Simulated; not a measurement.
**Current across vacuum gaps: Mg(0001) / 3.5 Å vacuum / Mg(0001) and others**

The current across several gaps between the same faces, first Mg(0001) / 3.5 Å vacuum / Mg(0001).

Method: plane-wave DFT, PBEsol, PAW files; density and current solved under bias between two reservoirs (Landauer), atoms on ideal sites.

## 1. Set-up

The cell holds 20 atoms: 20 Mg. Its edges and angles: a = 3.209 Å, b = 3.209 Å, c = 64.393 Å, α = 90.0°, β = 90.0°, γ = 120.0°. It derives from Mg. Regions: left lead, 10 atoms (10 Mg); right lead, 10 atoms (10 Mg). Vacuum lies along c.

## 2. Gap of 3.5 Å

The density is solved on a 7×7 mesh with one point along the slab's normal, since vacuum closes the cell; the transmission takes a finer 16×16 mesh, because tunnelling weighs small parts of the zone. The current is taken at 300 K, and the energy step of 0.036 eV resolves that Fermi function; the density is filled with the wider smearing of 0.1 eV, which the coarser mesh needs. The outer part of each lead acts as a reservoir.

The input, input.yaml:

```yaml
crystal:
  lattice:
    - [3.20927, 0.0, 0.0]
    - [-1.604635, 2.7793093476, 0.0]
    - [0.0, 0.0, 64.39297]
  atoms:
    - { symbol: Mg, position: [0.3333333333, 0.6666666667, 0.1087075188] }
    - { symbol: Mg, position: [0.6666666667, 0.3333333333, 0.1491648079] }
    - { symbol: Mg, position: [0.3333333333, 0.6666666667, 0.1896220969] }
    - { symbol: Mg, position: [0.6666666667, 0.3333333333, 0.230079386] }
    - { symbol: Mg, position: [0.3333333333, 0.6666666667, 0.270536675] }
    - { symbol: Mg, position: [0.6666666667, 0.3333333333, 0.3109939641] }
    - { symbol: Mg, position: [0.3333333333, 0.6666666667, 0.3514512531] }
    - { symbol: Mg, position: [0.6666666667, 0.3333333333, 0.3919085422] }
    - { symbol: Mg, position: [0.3333333333, 0.6666666667, 0.4323658312] }
    - { symbol: Mg, position: [0.6666666667, 0.3333333333, 0.4728231203] }
    - { symbol: Mg, position: [0.6666666667, 0.3333333333, 0.5271768797] }
    - { symbol: Mg, position: [0.3333333333, 0.6666666667, 0.5676341688] }
    - { symbol: Mg, position: [0.6666666667, 0.3333333333, 0.6080914578] }
    - { symbol: Mg, position: [0.3333333333, 0.6666666667, 0.6485487469] }
    - { symbol: Mg, position: [0.6666666667, 0.3333333333, 0.6890060359] }
    - { symbol: Mg, position: [0.3333333333, 0.6666666667, 0.729463325] }
    - { symbol: Mg, position: [0.6666666667, 0.3333333333, 0.769920614] }
    - { symbol: Mg, position: [0.3333333333, 0.6666666667, 0.8103779031] }
    - { symbol: Mg, position: [0.6666666667, 0.3333333333, 0.8508351921] }
    - { symbol: Mg, position: [0.3333333333, 0.6666666667, 0.8912924812] }
kpoints:
  mp_grid: { grid: [7, 7, 1] }
hamiltonian:
  xc: pbesol
scf:
  occupations: { method: fermi_dirac, width: 0.1 }
  max_iter: 80
output:
  current_voltage:
    leads: [[4, 6], [14, 16]]
    bias: [0.25, 0.5, 1.0]
    kmesh: [16, 16]
    de: 0.036
    electrode_ends: [9, 10]
  write_potential: true
  write_density: true
  volumetric_format: npy
  elf: true
```

Launch:

```sh
> dft run input.yaml --threads 8 --pin off --max-ram 14336MiB --backend cpu --events-out ev --progress --plain --runs-dir out
```

Numbers of over 12 decimals in the logs are rounded to 6 here.

Log:

```text
Engine: dft, aarch64-unknown-linux-gnu
Pseudopotentials: kind: paw
Pseudopotential: Mg, paw, valence charge 10, recommended cutoff 420 eV (normal), Mg.paw
Functional definition: PBEsol
  exchange = pbesol_x
  correlation = pbesol_c
Crystal: 20 atoms, lattice volume = 574.357 Å³
Basis set: ecut = 420 eV, 11411 PW (Γ)
Bands: 120, of which v1, the nominal top of the filled ones, is band 100 counted from 1 (99 counted from 0)
Symmetry: 12 space group operations
Space group: P-6m2 (ITA 187), of the structure as read, at distance tolerance 8.3e-5 Å
k-points: 8 of 49 (time reversal used)
Non-local potential: Mg, projectors of the file, l = 0: 3, l = 1: 2, l = 2: 1
PAW form: soft (Blöchl's): semilocal exchange-correlation on the pseudo side does not see the compensation charge
PAW frozen core: Mg, regenerated for the run's functional, and the local potential with it (the file was generated under x = pbe(κ = 0.804, μ = 0.219515), c = pbe(β = 0.066725))
PAW one-centre angular grid: Mg, 110 points (default); XC on 64 Gauss nodes
Initial density: superposition of atomic densities (neutral atoms: chi_scale 0, normalization atom), corrected by the library's trained network
Initial wavefunctions: pseudopotential atomic-orbital guess
Functional: x = pbesol(κ = 0.804, μ = 0.123457), c = pbesol(β = 0.046)
SCF iter   1: F=—  HF=-38240.202164 eV  |F-HF|=—  |Δ(HF+E_count)|=         —  Δρ=2.04e-3  dr2=3.08e0  ethr=1.77e-3  ⟨swp⟩=10.1  Hψ=4187  notcnv=0  defer=22
preconditioner: auto → LDOS  [metal: Δε(μ)=0.032 eV  Ē_g=5.004 eV  σ=0.100 eV  W_gap=0.08  n_scr=88 (ndim 8)  ℏωp=9.8 eV  f_vac=0.163  D(μ)=8.85/eV (n_scr^D=34)  β→1.0]
SCF iter   2: F=—  HF=-38240.182326 eV  |F-HF|=—  |Δ(HF+E_count)|=   1.98e-2  Δρ=9.58e-4  dr2=2.25e-2  ethr=1.54e-3  ⟨swp⟩=1.6  Hψ=1126  notcnv=0  defer=16
SCF iter   3: F=—  HF=-38240.179251 eV  |F-HF|=—  |Δ(HF+E_count)|=   3.08e-3  Δρ=3.99e-4  dr2=1.94e-3  ethr=1.12e-5  ⟨swp⟩=3.2  Hψ=1798  notcnv=0  defer=16
SCF iter   4: F=—  HF=-38240.178788 eV  |F-HF|=—  |Δ(HF+E_count)|=   4.63e-4  Δρ=4.01e-5  dr2=1.34e-4  ethr=9.72e-7  ⟨swp⟩=2.0  Hψ=1510  notcnv=0  defer=16
SCF iter   5: F=—  HF=-38240.178782 eV  |F-HF|=—  |Δ(HF+E_count)|=   5.86e-6  Δρ=6.86e-6  dr2=1.93e-6  ethr=6.69e-8  ⟨swp⟩=2.0  Hψ=1015  notcnv=0  defer=16
SCF iter   6: F=—  HF=-38240.178803 eV  |F-HF|=—  |Δ(HF+E_count)|=   2.16e-5  Δρ=1.33e-6  dr2=3.82e-8  ethr=5.00e-11  ⟨swp⟩=14.5  Hψ=3562  notcnv=0
SCF iter   7: F=-38240.178803 eV  HF=-38240.178803 eV  |F-HF|=2.59e-9  |Δ(HF+E_count)|=   2.32e-9  Δρ=3.55e-7  dr2=3.15e-9  ethr=1.91e-11  ⟨swp⟩=1.2  Hψ=2824  notcnv=0
SCF 1 converged in 7 iterations: F = -38240.178803 eV  dr2 = 3.15e-9
  greatest PAW one-centre occupation: 1.000 electrons in one spin orbital (limit 2), on the Mg atom at site 8 (counted from 0), in its partial waves of l = 0
bias +0 V, iteration  1: dr2 4.43e-3 eV, mean Fermi level 3.8373 eV
bias +0 V, iteration  2: dr2 1.30e-4 eV, mean Fermi level 3.8416 eV
bias +0 V, iteration  3: dr2 5.39e-6 eV, mean Fermi level 3.8423 eV
bias +0 V, iteration  4: dr2 1.13e-7 eV, mean Fermi level 3.8425 eV
bias +0 V, iteration  5: dr2 9.26e-9 eV, mean Fermi level 3.8425 eV
bias +0.25 V, iteration  1: dr2 7.60e0 eV, mean Fermi level 3.8364 eV
bias +0.25 V, iteration  2: dr2 2.11e-1 eV, mean Fermi level 3.8430 eV
bias +0.25 V, iteration  3: dr2 8.22e-4 eV, mean Fermi level 3.8429 eV
bias +0.25 V, iteration  4: dr2 5.85e-6 eV, mean Fermi level 3.8431 eV
bias +0.25 V, iteration  5: dr2 4.69e-7 eV, mean Fermi level 3.8432 eV
bias +0.25 V, iteration  6: dr2 2.08e-8 eV, mean Fermi level 3.8432 eV
bias +0.5 V, iteration  1: dr2 2.63e-2 eV, mean Fermi level 3.8394 eV
bias +0.5 V, iteration  2: dr2 2.65e-4 eV, mean Fermi level 3.8401 eV
bias +0.5 V, iteration  3: dr2 6.84e-6 eV, mean Fermi level 3.8401 eV
bias +0.5 V, iteration  4: dr2 6.17e-7 eV, mean Fermi level 3.8400 eV
bias +0.5 V, iteration  5: dr2 2.52e-8 eV, mean Fermi level 3.8400 eV
bias +1 V, iteration  1: dr2 4.63e-1 eV, mean Fermi level 3.8155 eV
bias +1 V, iteration  2: dr2 6.02e-2 eV, mean Fermi level 3.8221 eV
bias +1 V, iteration  3: dr2 1.76e-3 eV, mean Fermi level 3.8200 eV
bias +1 V, iteration  4: dr2 2.97e-4 eV, mean Fermi level 3.8196 eV
bias +1 V, iteration  5: dr2 1.69e-5 eV, mean Fermi level 3.8195 eV
bias +1 V, iteration  6: dr2 9.94e-7 eV, mean Fermi level 3.8195 eV
bias +1 V, iteration  7: dr2 2.82e-8 eV, mean Fermi level 3.8194 eV
transmission: 99 of 990 steps passed
transmission: 198 of 990 steps passed
[...]
transmission: 1050 of 1050 steps passed
WARN: The output density's exchange-correlation potential varies sharply where the density is thin. Do not read a vacuum level from v_tot or v_xc, or from such a field of the output density. On a cell that repeats whose density bears no net charge and no dipole along the vacuum's axis use v_es (v_loc + v_h of the components); under efield.dipole_correction with no amplitude use v_es + v_field, which holds any externa [...]
SCF converged after 7 iterations
Free energy (F): -38240.178803 eV
Harris-Foulkes:  -38240.178803 eV  (|F-HF|=2.59e-9)
Internal energy: -38239.890803 eV  (E = F + TS)
E sigma→0 (E₀):  -38240.034803 eV
Entropy (-TS):   -0.288000 eV (-14.400 meV/atom)
Fermi energy:    3.839050 eV
--- Per-component energies (eV) ---
  E_band       = -7498.898861
  E_kinetic    = 1492.561676
  E_local      = -160336.932489  (includes V_loc(G=0)·N_el)
  E_nonlocal   = 1928.429844
  E_hartree    = 75342.095583
  E_xc         = -558.615428
  E_vxc        = -724.141888  (∫ρ·V_xc dr)
  E_paw        = -5627.979460  (= ΣΔE_a)
  E_vpaw       = -542.985184  (= ΣTr[D̂ρ^β])
  E_aug_tail   = -0.000061  (compensation charges beyond the density's cutoff)
  E_ewald      = 49519.372287
  E_core_change = 1.177245  (= ΣΔE_core)
  E_smearing   = -0.288000  (= −TS)
  E_closure    = 0.000000  (closes the sum)
  Σ components = -38240.178803   (vs F -38240.178803, Δ=0.00e0)
--- Band table (eV; the first three rows and the last of 8) ---
  k-point 0: bands = [... 96 lower, 0.6491, 0.9516, 1.5105, 1.9274, 2.2739, 2.7576, 3.4433, 3.8609, ... 16 higher]
  k-point 1: bands = [... 96 lower, 1.0330, 1.3343, 1.8906, 2.3100, 2.6427, 3.1303, 3.8154, 4.2298, ... 16 higher]
  k-point 2: bands = [... 96 lower, 2.1703, 2.4659, 3.0120, 3.4271, 3.7448, 4.2220, 4.8611, 5.2606, ... 16 higher]
  k-point 7: bands = [... 96 lower, 4.1180, 4.1737, 4.1761, 4.2049, 4.2070, 4.3025, 4.3139, 4.3329, ... 16 higher]
--- Current–voltage curve ---
  leads      : [4, 6] from 7.00 to 30.45 and [14, 16] from 33.95 to 57.39 Å, reservoirs outside 21.92 and 42.47
  electrodes : end at 30.45 and 33.95 Å
  density    : 160 bands, filled at a thermal energy of 1.000e-1 eV; current at 300 K
  bias (V)   current (A)   every other point   every other energy   edges, levels   drop (V)   electrons moved   misfit (meV)   iterations
        +0      0.0000e0            0.0000e0             0.0000e0        0.0000e0     +0.000            0.00e0           22.6   5
     +0.25     1.1983e-5           1.3285e-5            1.1983e-5       2.4906e-9     +0.087           1.56e-3           68.1   6
      +0.5     2.2193e-5           2.2827e-5            2.2201e-5       5.0132e-9     +0.183           3.45e-3          111.2   5
        +1     3.6928e-5           3.6828e-5            3.6931e-5       5.0468e-8     +0.407           7.90e-3          191.4   7
  At 0 V the conductance is 5.1101e-5 S, 5.7291e14 S/m².
```

The job ended after 2.2 min (8 threads of Arm Neoverse V2, shared host; peak memory 3.4 GiB; 14 min of CPU time).

Numbers from this step:

| Property | Result |
| --- | --- |
| free energy | -38240.1788 eV |
| energy at zero smearing | -38240.0348 eV |
| Fermi energy | 3.839 eV |
| conductance at 0 V | 5.73e14 S/m² |
| conductance at 0 V per cell | 0.6595 G₀ |
| current at 0.25 V | 1.20e-5 A |
| voltage drop at 0.25 V | 0.08707 V |
| current at 0.5 V | 2.22e-5 A |
| voltage drop at 0.5 V | 0.1829 V |
| current at 1 V | 3.69e-5 A |
| voltage drop at 1 V | 0.4067 V |
| cell area | 8.920 Å² |
| I/V at the lowest positive bias, per cell | 0.6186 G₀ |

Cell area 8.920 Å². The current through one cell, I by bias:

| bias (V) | current through one cell, I (μA) |
| --- | --- |
| 0.000 | 0 |
| 0.250 | 12.0 |
| 0.500 | 22.2 |
| 1.000 | 36.9 |

Curves for up to five of the biases; the window between the two Fermi levels is ±V/2. Transmission per spin, zone mean against energy, zero at the mean Fermi level; read off at these points:

| energy (eV) | 0 V | 0.25 V | 0.5 V | 1 V |
| --- | --- | --- | --- | --- |
| -0.792 | - | - | - | 0.489 |
| -0.684 | - | - | - | 0.462 |
| -0.576 | - | - | - | 0.463 |
| -0.468 | - | - | 0.497 | 0.424 |
| -0.324 | - | 0.513 | 0.444 | 0.419 |
| -0.216 | 0.593 | 0.571 | 0.538 | 0.443 |
| -0.108 | 0.625 | 0.620 | 0.601 | 0.474 |
| 0.000 | 0.639 | 0.595 | 0.584 | 0.475 |
| 0.072 | 0.720 | 0.637 | 0.535 | 0.451 |
| 0.108 | 0.690 | 0.662 | 0.580 | 0.465 |
| 0.180 | 0.728 | 0.606 | 0.601 | 0.473 |
| 0.216 | 0.683 | 0.629 | 0.570 | 0.481 |
| 0.324 | - | 0.704 | 0.642 | 0.516 |
| 0.468 | - | - | 0.686 | 0.661 |
| 0.576 | - | - | - | 0.712 |
| 0.684 | - | - | - | 0.697 |
| 0.792 | - | - | - | 0.709 |

Open channels of the leads at 0 V, zone mean against energy, zero at the Fermi level:

| energy (eV) | channels left | channels right |
| --- | --- | --- |
| -0.288 | 0.824 | 0.824 |
| -0.252 | 0.824 | 0.824 |
| -0.216 | 0.871 | 0.871 |
| -0.180 | 0.895 | 0.895 |
| -0.144 | 0.941 | 0.941 |
| -0.108 | 0.941 | 0.941 |
| -0.072 | 0.941 | 0.941 |
| -0.036 | 0.941 | 0.941 |
| 0.000 | 0.918 | 0.918 |
| 0.036 | 1.06 | 1.06 |
| 0.072 | 1.06 | 1.06 |
| 0.108 | 0.965 | 0.965 |
| 0.144 | 0.988 | 0.988 |
| 0.180 | 1.08 | 1.08 |
| 0.216 | 1.01 | 1.01 |
| 0.252 | 1.01 | 1.01 |
| 0.288 | 0.965 | 0.965 |

Table of Hartree potential energy less that at 0 V, planar mean by z:

| z (Å) | 0.25 V (eV) | 0.5 V (eV) | 1 V (eV) |
| --- | --- | --- | --- |
| 2 | 0.0449 | 0.0840 | 0.172 |
| 4 | 0.0950 | 0.179 | 0.357 |
| 6 | 0.125 | 0.240 | 0.464 |
| 8 | 0.130 | 0.248 | 0.474 |
| 10 | 0.119 | 0.232 | 0.451 |
| 12 | 0.112 | 0.219 | 0.421 |
| 14 | 0.102 | 0.198 | 0.387 |
| 16 | 0.0890 | 0.174 | 0.342 |
| 18 | 0.0772 | 0.156 | 0.316 |
| 20 | 0.0545 | 0.114 | 0.251 |
| 22 | 0.0589 | 0.126 | 0.274 |
| 24 | 0.0380 | 0.0962 | 0.236 |
| 26 | 0.0270 | 0.0712 | 0.194 |
| 28 | 0.0219 | 0.0578 | 0.157 |
| 30 | 0.0178 | 0.0396 | 0.112 |
| 32 | -0.00544 | -0.0255 | -0.0480 |
| 34 | -0.0295 | -0.0703 | -0.151 |
| 36 | -0.0150 | -0.0238 | -0.0349 |
| 38 | -0.0198 | -0.0356 | -0.0726 |
| 40 | -0.0193 | -0.0309 | -0.0745 |
| 42 | -0.0475 | -0.0885 | -0.176 |
| 44 | -0.0434 | -0.0935 | -0.215 |
| 46 | -0.0658 | -0.134 | -0.281 |
| 48 | -0.0894 | -0.180 | -0.378 |
| 50 | -0.0978 | -0.199 | -0.418 |
| 52 | -0.110 | -0.226 | -0.462 |
| 54 | -0.122 | -0.247 | -0.511 |
| 56 | -0.130 | -0.260 | -0.532 |
| 58 | -0.124 | -0.252 | -0.531 |
| 60 | -0.112 | -0.215 | -0.432 |
| 62 | -0.0656 | -0.125 | -0.245 |
| 64 | -0.0155 | -0.0302 | -0.0556 |

Valence density in the ca plane at fractional y = 0.333, with atoms of Mg within 0.2 Å of it. It is the smooth field of the valence electrons, not physical close to the nuclei.

Ten steps, logarithmic in the rise over the least value, from '0' (0 e/Å³) to '9' (23 e/Å³), each cell a mean:
```
00000000121000000000001221000000000000000000
00000001686200000000014874000000000000000000
00000002898300000000016995100000000000000000
00000001576100000000004773000000000000000000
00000000121000000000001211000000000000000000
00000000000000000000000000000000000000000000
00100000000000001000000000000001000000000000
00000000000000000000000000000000000000000000
```
Columns run along c (16.0 Å, from fractional 0.72 to 0.97 of the cell), rows up along a (3.2 Å). Atoms in or near the plane, at fractional coordinates: Mg at (0.77, 0.67), Mg at (0.85, 0.67).

Electrostatic potential energy in the ca plane at fractional y = 0.333, with atoms of Mg within 0.2 Å of it. With pseudopotentials it is smooth inside the atoms' cores, unlike the true potential.

Values in eV, 5 rows by 16 columns, each cell a mean:
```
  4   4   0 -20   0   4   4   3 -19  -4   5   4   6   7   8   8
  5   5  -7 -46  -5   6   6   0 -42 -15   5   6   7   7   8   8
  4   4   0 -22   0   4   4   2 -20  -4   5   4   6   7   8   8
  0   1   5   2   5   1   0   5   2   4   3  -1   5   7   8   8
  0   1   5   3   5   1   0   5   3   4   2  -1   5   7   8   8
```
Columns run along c (16.0 Å, from fractional 0.72 to 0.97 of the cell; values clipped at the 3rd and 97th percentile), rows up along a (3.2 Å). Atoms in or near the plane, at fractional coordinates: Mg at (0.77, 0.67), Mg at (0.85, 0.67).

ELF in the ca plane at fractional y = 0.333, with atoms of Mg within 0.2 Å of it. It is the smooth field of the valence electrons, not physical close to the nuclei.

Ten even steps from '0' (0.00) to '9' (0.76), each cell a mean:
```
65456751121157754567621111366656787631000000
78887731444126788887513453157889998632000000
88888722434226888887415344157899998632000000
77777731444127777787513442157889998632000000
64346752111257654467631111466545687531000000
31114666444566411135665445664211256531000000
20013667777766310025666777664100146531000000
31114665433566421136664335665211267531000000
```
Columns run along c (16.0 Å, from fractional 0.72 to 0.97 of the cell), rows up along a (3.2 Å). Atoms in or near the plane, at fractional coordinates: Mg at (0.77, 0.67), Mg at (0.85, 0.67).

I/V at 0.25 V is 0.6186 G0 per cell.

By hand: at 1 V the transmission averages 0.472 per spin between −V/2 and V/2, so I ≈ G0 T V = 7.748×10⁻⁵ S × 0.472 × 1 V = 3.7e-5 A, against 3.7e-5 A from the program's sum.

## 3. The sweep at 4.5 Å, gap 4.5 A, plane to plane

The electrodes are moved to 4.5 Å; the physical settings stay.

The cell differs from the one that the last finished run ended in (c 64.393 → 65.393 Å).

The input, input.yaml:

```yaml
crystal:
  lattice:
    - [3.20927, 0.0, 0.0]
    - [-1.604635, 2.7793093476, 0.0]
    - [0.0, 0.0, 65.39297]
  atoms:
    - { symbol: Mg, position: [0.3333333333, 0.6666666667, 0.1070451457] }
    - { symbol: Mg, position: [0.6666666667, 0.3333333333, 0.1468837552] }
    - { symbol: Mg, position: [0.3333333333, 0.6666666667, 0.1867223648] }
    - { symbol: Mg, position: [0.6666666667, 0.3333333333, 0.2265609744] }
    - { symbol: Mg, position: [0.3333333333, 0.6666666667, 0.2663995839] }
    - { symbol: Mg, position: [0.6666666667, 0.3333333333, 0.3062381935] }
    - { symbol: Mg, position: [0.3333333333, 0.6666666667, 0.3460768031] }
    - { symbol: Mg, position: [0.6666666667, 0.3333333333, 0.3859154126] }
    - { symbol: Mg, position: [0.3333333333, 0.6666666667, 0.4257540222] }
    - { symbol: Mg, position: [0.6666666667, 0.3333333333, 0.4655926317] }
    - { symbol: Mg, position: [0.6666666667, 0.3333333333, 0.5344073683] }
    - { symbol: Mg, position: [0.3333333333, 0.6666666667, 0.5742459778] }
    - { symbol: Mg, position: [0.6666666667, 0.3333333333, 0.6140845874] }
    - { symbol: Mg, position: [0.3333333333, 0.6666666667, 0.6539231969] }
    - { symbol: Mg, position: [0.6666666667, 0.3333333333, 0.6937618065] }
    - { symbol: Mg, position: [0.3333333333, 0.6666666667, 0.7336004161] }
    - { symbol: Mg, position: [0.6666666667, 0.3333333333, 0.7734390256] }
    - { symbol: Mg, position: [0.3333333333, 0.6666666667, 0.8132776352] }
    - { symbol: Mg, position: [0.6666666667, 0.3333333333, 0.8531162448] }
    - { symbol: Mg, position: [0.3333333333, 0.6666666667, 0.8929548543] }
kpoints:
  mp_grid: { grid: [7, 7, 1] }
hamiltonian:
  xc: pbesol
scf:
  occupations: { method: fermi_dirac, width: 0.1 }
  max_iter: 80
output:
  current_voltage:
    leads: [[4, 6], [14, 16]]
    bias: [0.25, 0.5, 1.0]
    kmesh: [16, 16]
    de: 0.036
    electrode_ends: [9, 10]
  write_potential: true
  write_density: true
  volumetric_format: npy
```

Log:

```text
[...]
Crystal: 20 atoms, lattice volume = 583.276 Å³
Basis set: ecut = 420 eV, 11547 PW (Γ)
Bands: 120, of which v1, the nominal top of the filled ones, is band 100 counted from 1 (99 counted from 0)
Symmetry: 12 space group operations
[...]
k-points: 8 of 49 (time reversal used)
[...]
k-point 7: bands = [... 96 lower, 4.0511, 4.0674, 4.0677, 4.0929, 4.1001, 4.1286, 4.2105, 4.2146, ... 16 higher]
--- Current–voltage curve ---
[...]
electrodes : end at 30.45 and 34.95 Å
  density    : 161 bands, filled at a thermal energy of 1.000e-1 eV; current at 300 K
[...]
+0.25     4.2152e-6           4.7782e-6            4.2161e-6      9.6482e-10     +0.199           4.59e-3           34.7   6
[...]
At 0 V the conductance is 1.8990e-5 S, 2.1291e14 S/m².
[key lines of the parts left out:]
SCF converged after 6 iterations
Free energy (F): -38239.957783 eV
Fermi energy:    3.727929 eV
```

Elapsed: 2.2 min, on 8 threads; peak memory 3.3 GiB; 14 min of CPU time.

Numbers from this step:

- free energy: -38239.9578 eV
- energy at zero smearing: -38239.8129 eV
- Fermi energy: 3.728 eV
- conductance at 0 V: 2.13e14 S/m²
- conductance at 0 V per cell: 0.2451 G₀
- current at 0.25 V: 4.22e-6 A
- voltage drop at 0.25 V: 0.1992 V
- current at 0.5 V: 7.19e-6 A
- voltage drop at 0.5 V: 0.4062 V
- current at 1 V: 1.41e-5 A
- voltage drop at 1 V: 0.8151 V
- I/V at the lowest positive bias, per cell: 0.2176 G₀

Cell area 8.920 Å². The current through one cell, I by bias:

| bias (V) | current through one cell, I (μA) |
| --- | --- |
| 0.000 | 0 |
| 0.250 | 4.22 |
| 0.500 | 7.19 |
| 1.000 | 14.1 |

I/V at 0.25 V is 0.2176 G0 per cell, against 0.6186 at 3.5 Å.

[end of part 1 of 2]

[Logs are printed without paths, hosts, clocks, repeated set-up lines and the standing remarks that a program may print on its own settings, such as how far it seeks lower states.]

[Hosts, paths, dates, database ids (printed as entryN), source tags and the programs' standing remarks are cut or masked in the printed files.]
